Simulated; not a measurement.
# 1T-SbSI monolayer in a perpendicular field, part 2 of 2

Aim: how the 1T-SbSI monolayer screens a field along its normal, and what the field does to its bands. A positive field points along +c.

Plane-wave DFT, PBE-D3(BJ), built-in PAW (set soft_1); PAW set soft_1.

So far. Step 2 (Relaxation): The lattice constant a goes from 4.137 to 4.025 Å.

### 3. Atoms held, field 0

A sawtooth potential applies the field, turning back in the middle of the vacuum. With the dipole correction the typed value is the field outside the slab. The induced dipole is small, so the SCF threshold is tight.

The cell differs from the one that the last finished run ended in (c 36.772 → 21.480 Å).

Input file input.yaml:

```yaml
crystal:
  lattice:
    - [4.0250851569, 0.0, 0.0]
    - [-2.0125425784, 3.4858259982, 0.0]
    - [0.0, 0.0, 21.4796337789]
  atoms:
    - { symbol: I, position: [0.6666666667, 0.3333333333, 0.4190015571] }
    - { symbol: Sb, position: [0.0, 0.0, 0.5189823485] }
    - { symbol: S, position: [0.3333333333, 0.6666666667, 0.5809984429] }
kpoints:
  mp_grid: { grid: [12, 12, 1] }
  band_path:
    path: [[0, 0, 0], [0.5, 0, 0], [0.33333333, 0.33333333, 0], [0, 0, 0]]
    npoints: 16
hamiltonian:
  xc: pbe
  dispersion: d3bj
  pseudopotentials: { kind: paw, paw: { folder: soft_1 } }
scf:
  occupations: { method: fermi_dirac, width: 0.02585 }
  convergence: { dr2_threshold: 1.0e-10 }
efield:
  axis: 3
  dipole_correction: true
  ramp_position: 0.97
  ramp_width: 0.06
  amplitude: 0
output:
  dos: { projected: true, e_range: [-6, 5] }
  write_potential: true
  write_density: true
  volumetric_format: npy
  elf: true
```

The run is started by

```bash
$ dft run input.yaml --threads 2 --pin off --max-ram 3072MiB --backend cpu --events-out ev --progress --plain --runs-dir out
```

Numbers of over 12 decimals in the logs are rounded to 6 here.

Log:

```text
[...]
Crystal: 3 atoms, lattice volume = 301.375 Å³
Basis set: ecut = 420 eV, 5927 PW (Γ)
Bands: 23, of which v1, the nominal top of the filled ones, is band 19 counted from 1 (18 counted from 0)
Symmetry: 6 space group operations
[...]
k-points: 19 of 144 (time reversal used)
[...]
SCF iter   1: F=—  HF=-14901.693759 eV  |F-HF|=—  |Δ(HF+E_count)|=         —  Δρ=1.68e-2  dr2=2.19e0  ethr=3.10e-3  p=0.000 e·Å  D=1.24e-7 V/Å  ΔV_dip=-0.00 eV  dr2_dipole=4.08e-2  V_vac-E_F(+/−)=4.99/4.99 eV  ⟨swp⟩=10.9  Hψ=2824  notcnv=0
efield: sawtooth ramp at fractional position 0.9700 (set: `efield.ramp_position`, or a place that a band, a saddle search or an elastic batch's reference lends), width 0.0600; the density the first Hamiltonian is built on has a dipole p = 0.000 e·Å; the dipole correction subtracts the counter field D = 1.24e-7 V/Å, which shifts the + side's vacuum level by -0.00 eV against the − side's; the planar-averaged density in the ramp window peaks in size at 1.2e-6 e/Å³
[...]
SCF iter   2: F=—  HF=-14901.371947 eV  |F-HF|=—  |Δ(HF+E_count)|=   3.22e-1  Δρ=9.69e-3  dr2=1.45e0  ethr=3.10e-3  p=-0.095 e·Å  D=-5.72e-2 V/Å  ΔV_dip=1.23 eV  dr2_dipole=2.82e-1  V_vac-E_F(+/−)=5.86/4.63 eV  ⟨swp⟩=4.1  Hψ=930  notcnv=0
[...]
SCF iter  12: F=-14901.209975 eV  HF=-14901.209975 eV  |F-HF|=3.09e-11  |Δ(HF+E_count)|=  3.09e-11  Δρ=8.81e-8  dr2=7.05e-11  ethr=1.00e-12  p=-0.033 e·Å  D=-1.97e-2 V/Å  ΔV_dip=0.42 eV  dr2_dipole=1.36e-12  V_vac-E_F(+/−)=5.20/4.78 eV  ⟨swp⟩=5.6  Hψ=1540  notcnv=0
SCF 1 converged in 12 iterations: F = -14901.209975 eV  dr2 = 7.05e-11
[...]
NSCF: frozen V_eff on 49 k-points
efield: sawtooth ramp at fractional position 0.9700 (kept from the solve that this one continues, or follows in the run), width 0.0600; the density the first Hamiltonian is built on has a dipole p = -0.033 e·Å; the dipole correction subtracts the counter field D = -1.97e-2 V/Å, which shifts the + side's vacuum level by +0.42 eV against the − side's; the planar-averaged density in the ramp window peaks in size at 1.1e-6 e/Å³
WARN: The output density's exchange-correlation potential varies sharply where the density is thin. Do not read a vacuum level from v_tot or v_xc, or from such a field of the output density. On a cell that repeats whose density bears no net charge and no dipole along the vacuum's axis use v_es (v_loc + v_h of the components); under efield.dipole_correction with no amplitude use v_es + v_field, which holds any externa [...]
SCF converged after 12 iterations
Free energy (F): -14901.209975 eV
[...]
Internal energy: -14901.209975 eV  (E = F + TS)
E sigma→0 (E₀):  -14901.209975 eV
Fermi energy:    -1.164006 eV
Dipole field:    D = -0.019697 V/Å  (p = -0.032805 e·Å, saw-weighted, corrected)
Work function:   Φ+ = 5.1997 eV   Φ− = 4.7766 eV
Levels:          The Fermi level and band energies are counted from a zero that moves with the ramp; work functions are not
[...]
--- Band table (eV; the first three rows and the last of 19) ---
  k-point 0: bands = [... 15 lower, -3.9625, -2.6714, -2.5476, -2.5476, -0.3799, 0.3235, 0.3235, 3.1273]
  k-point 1: bands = [... 15 lower, -3.8857, -2.9544, -2.5765, -2.3248, -0.2117, 0.3746, 0.4420, 3.2328]
  k-point 2: bands = [... 15 lower, -3.9402, -3.5618, -2.6687, -2.0477, -0.1785, 0.7307, 0.8267, 3.4526]
  k-point 18: bands = [... 15 lower, -5.5496, -3.7183, -3.6947, -2.4399, 1.1636, 1.2515, 1.6830, 5.1190]
```

Wall time 15 s (2 threads of Arm Neoverse V1, shared host); peak memory 0.54 GiB.

In the SCF lines HF is the Harris–Foulkes energy and dr2 the Hartree energy of the density residual, in eV; the loop may stop once dr2 is under the threshold and the program's other checks hold. Hψ counts applications of the Hamiltonian.

Numbers from this step:

```
gap on the k-mesh                  : 1.645 eV
dipole along the normal            : -0.03280 e·Å
gap along the path                 : 1.598 eV
smallest direct gap along the path : 1.869 eV
step between the vacuum levels     : 0.4231 eV
ionisation energy, upper face      : 6.014 eV
electron affinity, upper face      : 4.416 eV
ionisation energy, lower face      : 5.591 eV
gap, the smaller of path and mesh  : 1.598 eV
```

Running mean over a fixed 2.5 Å (it still follows the layers) of the planar mean; the ramp of the sawtooth is left out. Table of electron's electrostatic potential energy less the Fermi level by z:

```csv
z (Å),electron's electrostatic potential energy less the Fermi level (eV)
2.98,4.78
3.43,4.78
3.88,4.78
4.18,4.78
4.62,4.78
5.07,4.77
5.52,4.77
5.97,4.74
6.26,4.69
6.71,4.43
7.16,3.43
7.61,1.68
8.05,-0.157
8.50,-1.82
8.80,-2.49
9.25,-3.45
9.70,-4.46
10.14,-5.04
10.59,-5.37
10.89,-5.52
11.34,-6.11
11.78,-6.23
12.23,-4.70
12.68,-2.43
12.98,-0.939
13.42,1.16
13.87,3.05
14.32,4.47
14.77,5.02
15.21,5.15
15.51,5.18
15.96,5.19
16.41,5.20
16.86,5.20
17.30,5.20
17.60,5.20
18.05,5.20
18.50,5.20
```

The density of states has structure finer than the step of the table below, so its rows give means over 0.25 eV, whole bins alone (the curve runs from -6 to 2.77 eV). Peaks (eV: height): -5.260: 9.09, -2.720: 6.57, -2.530: 8.84, -2.470: 9.85, -0.870: 6.68, 2.380: 7.81, 2.710: 12.6.

Density of states against energy, zero at the Fermi level of the run, which the smearing sets inside the gap; means over each step:

energy (eV), density of states (states/eV a cell) and a bar:
```
    -5.75        0.0 
    -5.50        0.0 
    -5.25        3.5 ##################
    -5.00        1.6 ########
    -4.75        2.4 ############
    -4.50        2.2 ###########
    -4.25        2.0 ##########
    -4.00        2.4 ############
    -3.75        3.9 ####################
    -3.50        2.2 ###########
    -3.25        1.5 ########
    -3.00        1.2 ######
    -2.75        3.6 ###################
    -2.50        5.8 ##############################
    -2.25        2.5 #############
    -2.00        2.6 ##############
    -1.75        2.2 ###########
    -1.50        2.5 #############
    -1.25        2.9 ###############
    -1.00        2.7 ##############
    -0.75        0.5 ###
    -0.50        0.0 
    -0.25        0.0 
     0.00        0.0 
     0.25        0.0 
     0.50        0.0 
     0.75        0.1 
     1.00        1.1 ######
     1.25        2.3 ############
     1.50        2.3 ############
     1.75        2.1 ###########
     2.00        2.5 #############
     2.25        4.1 #####################
     2.50        5.1 ##########################
```

Projected DOS per atom over height of the atomic layer and energy from the Fermi level. Layers: I Sb S from below.

Values in states/eV, 22 rows by 3 columns, each cell a mean:
```
0.61 2.55 1.49
0.50 2.27 1.07
0.30 1.35 0.47
0.40 1.43 0.44
0.21 0.72 0.14
0.00 0.00 0.00
0.00 0.00 0.00
0.00 0.00 0.00
0.01 0.00 0.01
0.77 0.45 1.13
1.36 0.43 0.94
1.63 0.14 0.54
1.71 0.07 0.76
3.08 0.24 2.02
0.49 0.25 0.61
0.62 0.46 0.80
1.04 0.95 1.31
0.51 0.73 0.87
0.70 0.94 0.89
0.45 0.69 0.60
0.38 0.58 0.46
0.00 0.00 0.00
```
Columns: height of the atomic layer (Å) from 9 to 12.5 (not evenly spaced); rows upwards: energy from the Fermi level (eV) from -5.96 to 2.77.

The electronic bands at the labelled points (eV, zero at the Fermi level of the run, which the smearing sets inside the gap):

| point | band 16 | band 17 | band 18 | band 19 | band 20 | band 21 | band 22 | band 23 |
| --- | --- | --- | --- | --- | --- | --- | --- | --- |
| Γ | -2.80 | -1.51 | -1.38 | -1.38 | 0.78 | 1.49 | 1.49 | 4.29 |
| halfway | -3.29 | -2.47 | -1.64 | -1.09 | 1.13 | 2.21 | 2.44 | 4.65 |
| M | -3.84 | -2.57 | -1.91 | -1.81 | 1.22 | 2.58 | 2.69 | 4.12 |
| halfway | -3.81 | -2.51 | -2.49 | -1.33 | 1.91 | 2.37 | 2.71 | 4.93 |
| K | -4.39 | -2.55 | -2.53 | -1.28 | 2.33 | 2.42 | 2.85 | 6.28 |
| halfway | -3.03 | -2.62 | -2.03 | -0.88 | 1.51 | 2.13 | 2.43 | 5.01 |
| Γ | -2.80 | -1.51 | -1.38 | -1.38 | 0.78 | 1.49 | 1.49 | 4.29 |

The electronic bands as a text plot (rows in eV, shown from -5.4 to 4.1 only):

```
    3.9 |                    +
    3.5 |
    3.1 |
    2.7 |           +++++++++++++++++++++++++++++
    2.3 |        ++++++++      ++++++++++++++++++++++++++
    1.9 |      ++++               +++        ++++++ ++++++++
    1.5 |++++++                 ++                 ++++   +++++++
    1.2 |   ++++++++++++++++++++                       ++++++
    0.8 |+++                                                 ++++
    0.4 |
    0.0 |
   -0.4 |
   -0.8 |    ******                              ***********
   -1.2 |****      ***            ***************           *****
   -1.6 |*************************                     **********
   -2.0 |   ***         *********                ******   ***
   -2.4 |      **********************************     ****
   -2.8 |********                    **   ***********************
   -3.2 | ** *******                             *****    ******
   -3.6 |   ***    *****       ****            **      ***  *
   -4.0 |      *        ********   ****     ***       *  ***
   -4.4 |       ***             ***    *****       ******
   -4.8 |          ***             *****  **********
   -5.2 |             **************************
         Γ                   M           K                      Γ
```

Valence density in the ca plane at fractional y = 0.000, with atoms of Sb within 0.2 Å of it. It is the smooth field of the valence electrons, not physical close to the nuclei.

Ten steps, logarithmic in the rise over the least value, from '0' (0 e/Å³) to '9' (14 e/Å³), each cell a mean:
```
00000000000000001258985210000000000000000000
00000000000000011235663210000000000000000000
00000000000001111122332111000000000000000000
00000000000011221111112211000000000000000000
00000000000112222111111221100000000000000000
00000000000112222110111221100000000000000000
00000000000012222111111221100000000000000000
00000000000011111112222111000000000000000000
00000000000000111124543210000000000000000000
00000000000000001247875210000000000000000000
00000000000000001258996310000000000000000000
```
Columns run along c (16.0 Å, from fractional 0.18 to 0.92 of the cell), rows up along a (4.0 Å). Atoms in or near the plane, at fractional coordinates: Sb at (0.52, 0.00).

ELF in the ca plane at fractional y = 0.000, with atoms of Sb within 0.2 Å of it. It is the smooth field of the valence electrons, not physical close to the nuclei.

Ten even steps from '0' (0.00) to '9' (0.77), each cell a mean:
```
00000000000000000000025520144310000000000000
00000000000000001122224543344210000000000000
00000000000000013566543555444432100000000000
00000000000000146899874333456776420000000000
00000000000001258999985211368888631000000000
00000000000001358999996211368998631000000000
00000000000000247999985222357887521000000000
00000000000000125788753444445554210000000000
00000000000000002344334554444321000000000000
00000000000000000001125531244210000000000000
00000000000000000000035411134310000000000000
```
Columns run along c (16.0 Å, from fractional 0.10 to 0.84 of the cell), rows up along a (4.0 Å). Atoms in or near the plane, at fractional coordinates: Sb at (0.52, 0.00).

Electrostatic potential energy in the ca plane at fractional y = 0.000, with atoms of Sb within 0.2 Å of it. With pseudopotentials it is smooth inside the atoms' cores, unlike the true potential.

Ten even steps from '0' (-35 eV) to '9' (4 eV), each cell a mean:
```
99999999999999998610000589999999999999999999
99999999999999999740002689999999999999999999
99999999999999999875457899999999999999999999
99999999999998888988888899999999999999999999
99999999999988778999998889999999999999999999
99999999999988778999999889999999999999999999
99999999999998888998888889999999999999999999
99999999999999889887677899999999999999999999
99999999999999999862115789999999999999999999
99999999999999998720001589999999999999999999
99999999999999998600000489999999999999999999
```
Columns run along c (16.0 Å, from fractional 0.18 to 0.92 of the cell; values clipped at the 3rd and 97th percentile), rows up along a (4.0 Å). Atoms in or near the plane, at fractional coordinates: Sb at (0.52, 0.00).

The gap is 1.60 eV, with the valence edge 6.01 eV and the conduction edge 4.42 eV under the upper vacuum level. Spin-orbit coupling, left out in this run, matters for the bands of elements this heavy.

### 4. Single point, field 0.1 V/Å

input.yaml, as its differences from that of step 3:

```diff
@@ -24,7 +24,6 @@
   dipole_correction: true
-  ramp_position: 0.97
-  ramp_width: 0.06
-  amplitude: 0
+  ramp_position: 0.9418
+  ramp_width: 0.1006
+  amplitude: 0.1
 output:
-  dos: { projected: true, e_range: [-6, 5] }
   write_potential: true
@@ -32,2 +31 @@
   volumetric_format: npy
-  elf: true
```

Log:

```text
[...]
Crystal: 3 atoms, lattice volume = 301.375 Å³
Basis set: ecut = 420 eV, 5927 PW (Γ)
Bands: 23, of which v1, the nominal top of the filled ones, is band 19 counted from 1 (18 counted from 0)
Symmetry: 6 space group operations
[...]
k-points: 19 of 144 (time reversal used)
[...]
--- Band table (eV; the first three rows and the last of 19) ---
  k-point 0: bands = [... 15 lower, -3.9505, -2.6524, -2.5487, -2.5487, -0.3789, 0.3316, 0.3316, 2.9022]
  k-point 1: bands = [... 15 lower, -3.8786, -2.9536, -2.5773, -2.3112, -0.2074, 0.3798, 0.4501, 3.0005]
  k-point 2: bands = [... 15 lower, -3.9378, -3.5572, -2.6691, -2.0377, -0.1712, 0.7389, 0.8305, 3.2373]
  k-point 18: bands = [... 15 lower, -5.5428, -3.7096, -3.6969, -2.4355, 1.1714, 1.2589, 1.6903, 5.1417]
[key lines of the parts left out:]
SCF converged after 13 iterations
Free energy (F): -14901.208832 eV
Fermi energy:    -1.159133 eV
Dipole field:    D = 0.005976 V/Å  (p = 0.009953 e·Å, saw-weighted, corrected)
```

Elapsed: 15 s, on 2 threads; peak memory 0.5 GiB.

The dipole is 0.00995 e·Å, 0.0428 e·Å from its value without field, and the gap 1.591 eV.

### 5. Atoms held, field -0.1 V/Å

input.yaml, as its differences from that of step 4:

```diff
@@ -26,3 +26,3 @@
   ramp_width: 0.1006
-  amplitude: 0.1
+  amplitude: -0.1
 output:
```

Log:

```text
[...]
Crystal: 3 atoms, lattice volume = 301.375 Å³
Basis set: ecut = 420 eV, 5927 PW (Γ)
Bands: 23, of which v1, the nominal top of the filled ones, is band 19 counted from 1 (18 counted from 0)
Symmetry: 6 space group operations
[...]
k-points: 19 of 144 (time reversal used)
[...]
--- Band table (eV; the first three rows and the last of 19) ---
  k-point 0: bands = [... 15 lower, -3.9687, -2.6845, -2.5408, -2.5408, -0.3753, 0.3212, 0.3212, 3.2524]
  k-point 1: bands = [... 15 lower, -3.8870, -2.9495, -2.5699, -2.3325, -0.2103, 0.3750, 0.4396, 3.3760]
  k-point 2: bands = [... 15 lower, -3.9371, -3.5605, -2.6625, -2.0517, -0.1801, 0.7283, 0.8282, 3.5448]
  k-point 18: bands = [... 15 lower, -5.5506, -3.7210, -3.6868, -2.4385, 1.1615, 1.2497, 1.6814, 5.1007]
[key lines of the parts left out:]
SCF converged after 12 iterations
Free energy (F): -14901.215393 eV
Fermi energy:    -1.163130 eV
Dipole field:    D = -0.045368 V/Å  (p = -0.075561 e·Å, saw-weighted, corrected)
```

It took 15 s on 2 threads; peak memory 0.49 GiB.

The dipole is -0.0756 e·Å, -0.0428 e·Å from its value without field, and the gap 1.606 eV.

### 6. Response, atoms held

This step: plane-wave DFT, PBE-D3(BJ), built-in PAW (set soft_1); response to a field along the normal, atoms held; PAW set soft_1.

The dipoles give the slope, and the difference of two potentials shows where the field is screened.

Numbers from this step:

* equivalent conductor thickness p/(ε₀AE): 5.514 Å
* distance between the outer atoms: 3.480 Å

Dipole of the cell against applied field:

```csv
applied field (V/Å),dipole of the cell (e·Å)
-0.1000,-0.0756
0.0000,-0.0328
0.1000,0.00995
```

Local field over the applied field, running mean. From the potentials at -0.1 and 0.1 V/Å; running mean over 2.5 Å. The local field over applied field by z:

z (Å), local field over applied field and a bar:
```
     4.03      1.000 ##############################
     4.33      0.999 ##############################
     4.77      0.997 ##############################
     5.07      0.995 ##############################
     5.52      0.986 ##############################
     5.82      0.973 #############################
     6.26      0.934 ############################
     6.56      0.887 ###########################
     6.86      0.818 ########################
     7.31      0.679 ####################
     7.61      0.574 #################
     8.05      0.413 ############
     8.35      0.309 #########
     8.80      0.176 ####
     9.10      0.111 ##
     9.40      0.072 #
     9.84      0.046 
    10.14      0.039 
    10.59      0.032 
    10.89      0.032 
    11.34      0.046 
    11.63      0.065 #
    12.08      0.116 ###
    12.38      0.176 ####
    12.68      0.259 #######
    13.13      0.411 ############
    13.42      0.519 ###############
    13.87      0.672 ####################
    14.17      0.765 #######################
    14.62      0.877 ##########################
    14.92      0.927 ############################
    15.21      0.959 #############################
    15.66      0.984 ##############################
    15.96      0.991 ##############################
    16.41      0.997 ##############################
    16.71      0.998 ##############################
    17.15      0.999 ##############################
    17.45      1.000 ##############################
```

Electrons, planar mean, per unit field. The induced electron density by z:

z (Å), induced electron density (e/Å³ per V/Å) and a bar from the least value:
```
     4.03    0.00000 ###############
     4.33    0.00000 ###############
     4.77    0.00001 ###############
     5.07    0.00002 ###############
     5.52    0.00006 ###############
     5.82    0.00012 ###############
     6.26    0.00032 ################
     6.56    0.00058 #################
     6.86    0.00103 ###################
     7.31    0.00219 ########################
     7.61    0.00314 #############################
     8.05    0.00344 ##############################
     8.35    0.00220 ########################
     8.80    0.00105 ###################
     9.10    0.00044 #################
     9.40    0.00017 ###############
     9.84   -0.00018 ##############
    10.14   -0.00045 #############
    10.59   -0.00015 ##############
    10.89    0.00023 ################
    11.34    0.00072 ##################
    11.63    0.00014 ###############
    12.08   -0.00115 ##########
    12.38   -0.00135 #########
    12.68   -0.00149 ########
    13.13   -0.00288 ##
    13.42   -0.00331 
    13.87   -0.00231 ####
    14.17   -0.00147 ########
    14.62   -0.00065 ############
    14.92   -0.00036 #############
    15.21   -0.00019 ##############
    15.66   -0.00007 ##############
    15.96   -0.00004 ###############
    16.41   -0.00001 ###############
    16.71   -0.00001 ###############
    17.15    0.00000 ###############
    17.45    0.00000 ###############
```

The smaller of the gaps on the path and on the k-mesh, counted as 0 under 0.03 eV. Gap against applied field:

| applied field (V/Å) | gap (eV) |
| --- | --- |
| -0.1000 | 1.61 |
| 0.0000 | 1.60 |
| 0.1000 | 1.59 |

By hand: between -0.1 and 0.1 V/Å the dipole changes by 0.08551 e·Å, a slope of 0.4276 e·Å²/V. A perfect conductor of thickness t has p = ε₀AEt, so t = 180.95 × 0.4276 / 14.031 = 5.51 Å (e/ε₀ = 180.95 V·Å, A in Å²).

The induced dipole is that of a conductor 5.51 Å thick.

### 7. Summary of results

- gap without field: 1.60 eV
- ionisation energy, upper face: 6.01 eV
- electron affinity, upper face: 4.42 eV
- step between the vacuum levels: 0.423 eV
- equivalent conductor thickness, atoms held: 5.51 Å

What this shows: The induced dipole equals that of a perfect conductor 5.51 Å thick, while the outer atoms lie 3.48 Å apart; an out-of-plane ε follows only once a thickness t is chosen, by 1 − 1/ε = 5.51 Å / t. The two faces differ: the vacuum level above lies 0.42 eV higher than the one below. The gap stays within 0.01 eV of 1.60 eV over the fields run, up to 0.1 V/Å in size. Semilocal functionals give gaps that are too small, and excitons are not included. Spin-orbit coupling is left out, which matters for the bands of elements this heavy.

[Logs are printed without paths, hosts, clocks, repeated set-up lines and the standing remarks that a program may print on its own settings, such as how far it seeks lower states.]

[Hosts, paths, dates, database ids (printed as entryN), source tags and the programs' standing remarks are cut or masked in the printed files.]

[Maps of the electrostatic potential energy from the program leave out the sawtooth potential of an applied field or a dipole correction, so their vacuum need not be flat; planar profiles and work functions include it.]

[The density of states shown here was stored with 400 of the rows of the run's finer table, so its peaks can read low, often by over a quarter, or be missed, and its means over a window can be off by a tenth or more.]
